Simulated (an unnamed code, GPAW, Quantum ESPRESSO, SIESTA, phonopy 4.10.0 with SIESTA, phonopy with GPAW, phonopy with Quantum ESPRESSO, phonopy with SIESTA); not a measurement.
# CsNa (Pm-3m): zone-centre modes from displaced atoms, part 2 of 2

Is this structure of CsNa (Pm-3m) stable at the zone centre, and do the programs agree?

Quantum ESPRESSO 7.5; DFT LDA, plane waves, GBRV ultrasoft pseudopotentials (first level; the others are named where they enter).

So far, highest optical zone-centre mode (no LO-TO term) (cm⁻¹): step 5 (force constants by phonopy, Quantum ESPRESSO LDA (own cell)) 85.2; step 8 (force constants by phonopy, GPAW LDA (own cell)) 84.9.

The structure was built from a prototype and need not be the compound's stable phase.

## (12) Force constants by phonopy, SIESTA LDA TZP (own cell)

File phonons.py:

```python
import numpy as np
import phonopy

ph = phonopy.load('phonopy_disp.yaml', produce_fc=False, is_nac=False)
f = np.load('forces.npy')
ph.forces = f - f.mean(axis=1, keepdims=True)
ph.produce_force_constants()
ph.symmetrize_force_constants()
ph.run_qpoints([[0, 0, 0]])
print('THz', np.round(ph.qpoints.frequencies[0], 3))
ph.set_irreps([0, 0, 0], degeneracy_tolerance=0.05)
ph.show_irreps()
```

On the command line:

```
$ python phonons.py
```

Numbers from this step:

```
highest optical zone-centre mode (no LO-TO term) : 94.22 cm⁻¹
lowest optical zone-centre mode                  : 94.22 cm⁻¹
```

No LO-TO term; unit eigenvectors of the mass-weighted matrix. The modes at Γ (shares of kinetic energy by element, %):

```
mode  frequency (cm⁻¹)  symmetry  Cs %  Na %
   1               0.0       T1u    85    15
   2               0.0       T1u    85    15
   3               0.0       T1u    85    15
   4              94.2       T1u    15    85
   5              94.2       T1u    15    85
   6              94.2       T1u    15    85
```

The highest optical mode goes from 85 cm⁻¹ in the first level to 94 cm⁻¹, in a cell 2.7 % larger.

## (13) Side by side: Quantum ESPRESSO LDA GBRV ultrasoft 45 (own cell) and SIESTA LDA TZP (own cell)

Numbers from this step:

* root-mean-square difference: 8.99 cm⁻¹
* largest difference: 8.99 cm⁻¹

Optical modes, paired by symmetry label. Frequencies side by side, by row:

```
q (reciprocal lattice)  mode  Quantum ESPRESSO LDA GBRV ultrasoft 45 (own cell) (cm⁻¹)  SIESTA LDA TZP (own cell) (cm⁻¹)
                 0 0 0     4                                                     85.23                             94.22
                 0 0 0     5                                                     85.23                             94.22
                 0 0 0     6                                                     85.23                             94.22
```

The largest difference on the solved modes is 9.0 cm⁻¹, 11 % of the first level's highest frequency, on a mode that goes from 85 to 94 cm⁻¹. With one functional a miss of this size is no scatter between programs: it points to the atomic-orbital basis or the pseudopotentials of the second run.

## (14) Forces on displaced atoms, GPAW LDA dzp

Atomic orbitals (dzp) on a grid make a smaller and less complete basis than plane waves.

This step: DFT LDA, scalar-relativistic, numerical atomic orbitals (dzp), GPAW PAW setups (GPAW 26.7.0).

File forces.py:

```python
import os
import numpy as np
from ase.io import read, write
from gpaw import GPAW, FermiDirac
from glob import glob
from ase.parallel import parprint, world

def calculator(label):
    return GPAW(mode='lcao', basis='dzp', h=0.14, xc='LDA', kpts={'size': (8, 8, 8), 'gamma': True},
                occupations=FermiDirac(0.1), convergence={'density': 1e-7}, maxiter=200, txt=label + '.txt')

forces = []
for name in sorted(glob('POSCAR-*')):
    atoms = read(name, format='vasp')
    atoms.calc = calculator(name.replace('POSCAR', 'disp'))
    forces.append(atoms.get_forces())
    parprint(name, 'energy', round(atoms.get_potential_energy(), 6), 'eV  largest force', round(float(abs(forces[-1]).max()), 5), 'eV/A', flush=True)
if world.rank == 0:
    np.save('forces.npy', np.array(forces))
```

File POSCAR:

```
Cs Na
 1.0000000000000000
     4.9164494999999988    0.0000000000000000    0.0000000000000000
     0.0000000000000000    4.9164494999999988    0.0000000000000000
     0.0000000000000000    0.0000000000000000    4.9164494999999988
 Cs  Na 
   1   1
Direct
  0.0000000000000000  0.0000000000000000  0.0000000000000000
  0.5000000000000000  0.5000000000000000  0.5000000000000000
```

File displace.py:

```python
import phonopy
from phonopy.interface.calculator import read_crystal_structure, write_supercells_with_displacements

cell, info = read_crystal_structure('POSCAR', interface_mode='vasp')
ph = phonopy.Phonopy(cell, supercell_matrix=[1, 1, 1], primitive_matrix='P')
ph.generate_displacements(distance=0.02)
write_supercells_with_displacements('vasp', ph.supercell, ph.supercells_with_displacements)
ph.save('phonopy_disp.yaml')
print(len(ph.supercells_with_displacements), 'displaced supercells of', len(ph.supercell), 'atoms')
```

On the command line:

```
$ python displace.py
$ mpirun -n 4 gpaw python forces.py
```

The run was cut off at its time limit.

The time allotted to this level ran out, so this level gives no phonons.

## (15) All levels side by side

Results are set side by side.

Optical modes at the zone centre, no LO-TO term. Levels:

```
                                            level  volume (Å³/atom)  highest (cm⁻¹)  median (cm⁻¹)  lowest optical (cm⁻¹)  imaginary modes
Quantum ESPRESSO LDA GBRV ultrasoft 45 (own cell)             59.42            85.2           85.2                   85.2                0
                          GPAW LDA 650 (own cell)             59.76            84.9           84.9                   84.9                0
                        SIESTA LDA TZP (own cell)             61.05            94.2           94.2                   94.2                0
```

The highest mode spans 84.9 to 94.2 cm⁻¹ over the rows.

## (16) What came out

```
space group after relaxation                                                       : Pm-3m
highest and lowest optical mode, Quantum ESPRESSO LDA GBRV ultrasoft 45 (own cell) : 85 and 85 cm⁻¹
highest and lowest optical mode, GPAW LDA 650 (own cell)                           : 85 and 85 cm⁻¹
highest and lowest optical mode, SIESTA LDA TZP (own cell)                         : 94 and 94 cm⁻¹
highest optical zone-centre mode (no LO-TO term) (first level)                     : 85.2 cm⁻¹
```

**Reading.** With Quantum ESPRESSO LDA the optical modes of CsNa at the zone centre lie at 85 cm⁻¹, so it is stable at Γ. Each in its own relaxed cell, GPAW LDA 650 misses Quantum ESPRESSO LDA GBRV ultrasoft 45 by 0.35 %, and SIESTA LDA TZP, the farthest, misses it by 11 % of its highest frequency (root mean square). GPAW LDA 650 (own cell) and SIESTA LDA TZP (own cell) stand 11 % apart by the same measure. The levels ran on unlike k meshes (10×10×10 and 8×8×8), which enters the differences in a metal. Where modes are paired by rank, a crossing of modes can hide larger changes than these shares show. No phonons were obtained from GPAW LDA dzp. No row of the table has an imaginary mode at the zone centre; other wavevectors were not solved. These are harmonic frequencies at zero temperature: anharmonic shifts and linewidths and thermal expansion are left out. Spin-orbit coupling is left out, which can matter for the heavy elements here. In a metal the frequencies hang on the k mesh and the smearing, most of all near Kohn anomalies. The unnamed code's run uses PAW files made for PBE under another functional. The structure is a hypothetical one, built on a prototype. The electrons are smeared by 0.1 eV in the forces, which acts like an electron temperature; in a metal or semimetal, modes can move by several per cent with it and with the k mesh.

[Host names and launcher messages were left out of these logs when they were recorded.]

[Logs are printed without paths, hosts, clocks, repeated set-up lines and the standing remarks that a program may print on its own settings, such as how far it seeks lower states.]

[Hosts, paths, dates, database ids (printed as entryN), source tags and the programs' standing remarks are cut or masked in the printed files.]
